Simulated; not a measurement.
# SnSe2 (1T monolayer): the gap up the ladder of methods, part 2 of 2

What gap does each level of theory give for SnSe2 (1T monolayer), and in what time?

Density functionals, hybrids and G0W0, plane waves, PAW. Known limits of the many-body steps: finite bands, screening cutoff and k mesh; no spin-orbit coupling in G0W0; screening cutoff under 40 eV in some runs; crude mesh.

So far. Step 5 (HSE06 on the 3×3×1 mesh): Over mesh and listed points the gap is 1.460 eV, from k = (0.150, 0.000, 0.000) to k = (0.500, 0.000, 0.000). The least direct gap found is 1.798 eV, at k = (0.500, 0.000, 0.000). On the 3×3×1 mesh alone the same run gives 2.099 eV, so that mesh misses an edge of HSE06: 2.099 − 1.460 = +0.639 eV. HSE06 against PBE: 1.460 − 0.790 = +0.670 eV. The runs also differ in mesh (6×6×1 and 3×3×1), so how much of this comes from the functional alone is not known.

In doubt: masses and optical values from hybrid runs of this build are listed as unsure (step 8), which bears on the screening that GW takes from such a start.

### 7. G0W0@PBE, 6×6×1 mesh, 744 empty bands, screening to 90 eV, PAW set soft_1 files

G0W0 replaces the xc potential by a self-energy built once from the orbitals of the start. Levels are corrected in the window of bands that the input names, at points of the mesh.

This step: G0W0 on PBE, plane waves, PAW; PAW set soft_1.

input.yaml

```yaml
crystal:
  lattice:
    - [3.8693422625, 0.0, 0.0]
    - [-1.9346711312, 3.3509486952, 0.0]
    - [0.0, 0.0, 29.6]
  atoms:
    - { symbol: Sn, position: [0.0, 0.0, 0.5] }
    - { symbol: Se, position: [0.3333333333, 0.6666666667, 0.553855976] }
    - { symbol: Se, position: [0.6666666667, 0.3333333333, 0.446144024] }
  periodic: [true, true, false]
kpoints:
  mp_grid: { grid: [6, 6, 1] }
hamiltonian:
  xc: pbe
  pseudopotentials: { kind: paw, paw: { folder: soft_1 } }
scf:
  occupations: { method: fixed }
  convergence: { dr2_threshold: 1.0e-10 }
gw:
  n_empty_bands: 744
  ecut_chi: 90.0
  qp_bands: [v2, c2]
  qp_kpoints: band_edges
  screening: { model: contour_deformation }
```

Started as:

```
dft run input.yaml --threads 4 --pin off --max-ram 17510MiB --backend cpu --events-out ev --progress --plain --runs-dir out
```

Numbers of over 12 decimals in the logs are rounded to 6 here.

Log:

```text
[...]
Crystal: 3 atoms, lattice volume = 383.793 Å³
Basis set: ecut = 420 eV, 7587 PW (Γ)
Bands: 28, of which v1, the nominal top of the filled ones, is band 23 counted from 1 (22 counted from 0)
Symmetry: 12 space group operations
[...]
k-points: 7 of 36
[...]
1    25     -2.2295    -7.8081    -3.6912   -11.9048  0.7610    -1.8208    -1.8240  root
[...]
6    22     -6.8238   -16.7904     1.9503   -14.2172  0.6869    -7.4692    -7.4467  root
     6    23     -6.8238   -16.7904     1.9503   -14.2172  0.6869    -7.4692    -7.4467  root
     6    24     -4.2367   -11.1257    -3.0931   -14.6799  0.7220    -3.7676    -3.7757  root
     6    25     -0.7721    -7.8993    -4.0266   -12.3728  0.7314    -0.3146    -0.3253  root
[key lines of the parts left out:]
SCF converged after 10 iterations
Free energy (F): -16963.472259 eV
Fermi energy:    -6.053717 eV
```

The job ended after 9.3 min (4 threads of Arm Neoverse V1, shared host; peak memory 5.9 GiB).

This step gave:

| Property | Result |
| --- | --- |
| bands summed | 767 |
| plane waves in the screening matrix | 687 |
| G0W0 gap over the corrected points | 1.735 eV |
| k of the valence top | 0, 0.1667, 0 |
| k of the conduction bottom | 0, -0.5, 0 |
| starting gap on the mesh | 0.7977 eV |
| Z at the valence top | 0.7083 |
| Z at the conduction bottom | 0.7375 |
| least direct G0W0 gap over the corrected points | 2.059 eV |

Over all 7 irreducible mesh points the G0W0 gap is 1.735 eV, from k = (0.000, 0.167, 0.000) to k = (0.000, -0.500, 0.000). The PBE gap of this run on the mesh is 0.798 eV. The two states that bound the G0W0 gap lie that far apart at the start, so the correction of the gap is 1.735 − 0.798 = +0.937 eV.

### 8. G0W0@HSE06, 6×6×1 mesh, 345 empty bands, screening to 54 eV, PAW set soft_1 files

This step: G0W0 on HSE06, plane waves, PAW; PAW set soft_1.

input.yaml, as its differences from that of step 7:

```diff
@@ -13,3 +13,3 @@
 hamiltonian:
-  xc: pbe
+  xc: hse06
   pseudopotentials: { kind: paw, paw: { folder: soft_1 } }
@@ -17,6 +17,5 @@
   occupations: { method: fixed }
-  convergence: { dr2_threshold: 1.0e-10 }
 gw:
-  n_empty_bands: 744
-  ecut_chi: 90.0
+  n_empty_bands: 345
+  ecut_chi: 54.0
   qp_bands: [v2, c2]
```

Log:

```text
[...]
Crystal: 3 atoms, lattice volume = 383.793 Å³
Basis set: ecut = 420 eV, 7587 PW (Γ)
Bands: 28, of which v1, the nominal top of the filled ones, is band 23 counted from 1 (22 counted from 0)
Symmetry: 12 space group operations
[...]
k-points: 7 of 36
[...]
SCF iter   6: F=-16963.474987 eV  HF=-16963.474979 eV  |F-HF|=8.35e-6  |Δ(HF+E_count)|=   4.91e-5  Δρ=7.22e-5  dr2=1.20e-5  ethr=9.30e-7  ⟨swp⟩=3.6  Hψ=478  notcnv=0  defer=1
[...]
1    24     -3.6839   -11.5192    -2.7575   -15.0005  0.7721    -2.9488    -2.9600  root
     1    25     -1.9362    -7.4784    -3.3014   -11.2512  0.7912    -1.4616    -1.4647  root
[...]
6    22     -7.4667   -16.8173     1.8915   -14.8046  0.7409    -7.5884    -7.5880  root
     6    23     -7.4667   -16.8173     1.8915   -14.8046  0.7409    -7.5884    -7.5880  root
     6    24     -4.0415   -10.7906    -2.7595   -14.2472  0.7705    -3.3336    -3.3445  root
     6    25     -0.3907    -7.5356    -3.5358   -11.5736  0.7899     0.1176     0.1115  root
[key lines of the parts left out:]
Free energy (F): -16970.565583 eV
Fermi energy:    -6.596419 eV
```

It took 7.7 min on 4 threads; peak memory 5.6 GiB.

This step gave:

```
bands summed                                    : 368
plane waves in the screening matrix             : 341
G0W0 gap over the corrected points              : 2.121 eV
k of the valence top                            : 0, 0.1667, 0
k of the conduction bottom                      : 0, -0.5, 0
starting gap on the mesh                        : 1.427 eV
Z at the valence top                            : 0.7571
Z at the conduction bottom                      : 0.7836
least direct G0W0 gap over the corrected points : 2.484 eV
```

Over 6 of 7 irreducible mesh points the G0W0 gap is 2.121 eV, from k = (0.000, 0.167, 0.000) to k = (0.000, -0.500, 0.000). The HSE06 gap of this run on the mesh is 1.427 eV. The two states that bound the G0W0 gap lie that far apart at the start, so the correction of the gap is 2.121 − 1.427 = +0.694 eV. G0W0@HSE06 against G0W0@PBE with 368 bands (a further run, in the table below): 2.121 − 1.698 = +0.423 eV, with the same mesh, files and cutoffs, and both edges at the same k points.

### 9. The ladder

Each gap is the least one over the points named; times are wall times on shared hosts, not benchmarks. A G0W0 time includes the run's own self-consistent start. Runs with listed points see these and the mesh alone, so an edge that moves elsewhere is missed. Rows marked * are further runs, not shown as steps, whose inputs differ from the G0W0 step on the same start in the columns given; solver thresholds can differ too. Symmetry makes (0.500, 0.000, 0.000) and (0.000, -0.500, 0.000) one point.

| level | mesh | files, cutoff | bands summed, screening | points | gap (eV) | valence top | conduction bottom | least direct gap (eV) | time |
| --- | --- | --- | --- | --- | --- | --- | --- | --- | --- |
| PBE | 6×6×1 | soft_1 PAW, 420 eV | - | mesh and path | 0.790 | (0.150, 0.000, 0.000) | (0.500, 0.000, 0.000) | 1.102 | 3.4 s |
| PBE+SOC | 9×9×1 | soft_1 PAW, 420 eV | - | mesh and path | 0.758 | Γ | (0.500, 0.000, 0.000) | 1.085 | 43 s |
| r2SCAN | 9×9×1 | soft_1 PAW, 500 eV | - | mesh and listed points | 1.069 | (0.150, 0.000, 0.000) | (0.500, 0.000, 0.000) | 1.384 | 7 s |
| HSE06 | 3×3×1 | soft_1 PAW, 420 eV | - | mesh and listed points | 1.460 | (0.150, 0.000, 0.000) | (0.500, 0.000, 0.000) | 1.798 | 42 s |
| PBE0 | 3×3×1 | soft_1 PAW, 420 eV | - | mesh and listed points | 2.134 | (0.150, 0.000, 0.000) | (0.500, 0.000, 0.000) | 2.522 | 43 s |
| G0W0@PBE* | 6×6×1 | soft_1 PAW, 420 eV | 145, 27 eV | all 7 irreducible mesh points | 1.696 | (0.000, 0.167, 0.000) | (0.000, -0.500, 0.000) | 2.060 | 27 s |
| G0W0@PBE* | 6×6×1 | soft_1 PAW, 420 eV | 368, 54 eV | all 7 irreducible mesh points | 1.698 | (0.000, 0.167, 0.000) | (0.000, -0.500, 0.000) | 2.040 | 1.8 min |
| G0W0@PBE | 6×6×1 | soft_1 PAW, 420 eV | 767, 90 eV | all 7 irreducible mesh points | 1.735 | (0.000, 0.167, 0.000) | (0.000, -0.500, 0.000) | 2.059 | 9.3 min |
| G0W0@PBE* | 3×3×1 | soft_1 PAW, 420 eV | 368, 54 eV | 2 of 3 irreducible mesh points | 1.927 | Γ | (0.000, 0.333, 0.000) | 2.039 | 22 s |
| G0W0@HSE06 | 6×6×1 | soft_1 PAW, 420 eV | 368, 54 eV | 6 of 7 irreducible mesh points | 2.121 | (0.000, 0.167, 0.000) | (0.000, -0.500, 0.000) | 2.484 | 7.7 min |

### 10. What came out

```json
{"PBE, over mesh and path": "0.790 eV", "PBE+SOC, over mesh and path": "0.758 eV", "r2SCAN, over mesh and listed points": "1.069 eV", "HSE06, over mesh and listed points": "1.460 eV", "PBE0, over mesh and listed points": "2.134 eV", "G0W0@PBE (767 bands, 6×6×1), over all 7 irreducible mesh points": "1.735 eV", "G0W0@HSE06, over 6 of 7 irreducible mesh points": "2.121 eV", "known limits": "finite bands, screening cutoff and k mesh; no spin-orbit coupling in G0W0; screening cutoff under 40 eV in some runs; crude mesh"}
```

The rows run from 0.758 eV (PBE+SOC) to 2.134 eV (PBE0). They differ in mesh, plane-wave cutoff, bands and screening cutoff of G0W0 and the points over which the gap was sought as well as in level, so only pairs that share these are like for like. PBE0 against HSE06: 2.134 − 1.460 = +0.674 eV, with the same mesh, files and cutoff, and both edges at the same k points. G0W0@HSE06 against G0W0@PBE with 368 bands: 2.121 − 1.698 = +0.423 eV, with the same mesh, files and cutoffs, and both edges at the same k points. G0W0@PBE (767 bands, 6×6×1) moves the gap of its own start on the mesh by 1.735 − 0.798 = +0.937 eV, between the same two levels. Over mesh and path, PBE puts the valence top at k = (0.150, 0.000, 0.000), where no G0W0 correction was computed. The G0W0 gap over the whole zone is therefore not known from this run; at its settings it can only be equal to or under the 1.735 eV found, and no correction is carried over from another point. For the start itself the gap is 0.790 eV over mesh and path and 0.798 eV on the mesh of the G0W0 run. G0W0@HSE06 moves the gap of its own start on the mesh by 2.121 − 1.427 = +0.694 eV, between the same two levels. Over mesh and listed points, HSE06 puts the valence top at k = (0.150, 0.000, 0.000), which is no corrected point. The start's gap on the mesh of the G0W0 run, 1.427 eV, is no wider than the 1.460 eV found there (the runs differ in mesh (3×3×1 and 6×6×1)), so it is not shown that this mesh misses an edge. Levels at other points were not corrected, so a lower G0W0 gap elsewhere in the zone is not ruled out. What spin-orbit coupling does to the G0W0 levels was not computed, so no sum with the G0W0 gap is formed. For G0W0@PBE: from 145 bands and 27 eV to 767 bands and 90 eV the gap moves by 1.735 − 1.696 = +0.039 eV (rung by rung 1.696, 1.698, 1.735 eV); bands and screening cutoff rise together, so their parts are not told apart. A line in one over the bands through the two highest rungs gives 1.735 + (1.735 − 1.698) × 368 / (767 − 368) = 1.769 eV, and through the pair below 1.698 + (1.698 − 1.696) × 145 / (368 − 145) = 1.699 eV. The two differ by 0.070 eV, not under the 0.030 eV asked, so the law does not hold well over these rungs and the limit is not known. The other G0W0 rows are shown at one basis each (368 bands), so their distance from the limit is not known here. With the 3×3×1 mesh in place of the 6×6×1 mesh and all else as in the G0W0@PBE row with 368 bands, the gap differs by 1.927 − 1.698 = +0.229 eV, and that of the start by 1.348 − 0.798 = +0.550 eV; an edge lies at another k point, so this need not be the shift of one pair of states. The G0W0 runs are scalar-relativistic. G0W0 is shown with one set of atomic data (soft_1 PAW), so the error from the files is not known here. A screening cutoff under 40 eV is crude: G0W0@PBE with 145 bands at 27 eV. The 3×3×1 mesh is crude for this cell: the images of its supercell lie only 12 Å apart. Failed or unusable runs of this series, left out of the table: G0W0@PBE (6×6×1 mesh, soft_1 PAW files, 420 eV, 1366 empty bands) reached its time limit after 25 min.

[Paths, hosts, dates, memory and timing lines, banners, echoed tables and standing remarks are left out of the program output.]

[Logs are printed without paths, hosts, clocks, repeated set-up lines and the standing remarks that a program may print on its own settings, such as how far it seeks lower states.]

[Runs of the session that timed out or met a known fault of the program may be left out.]

[Cells called generated may have been cut or substituted from an entry of the Crystallography Open Database or the Materials Project.]

[Hosts, paths, dates, database ids (printed as entryN), source tags and the programs' standing remarks are cut or masked in the printed files.]
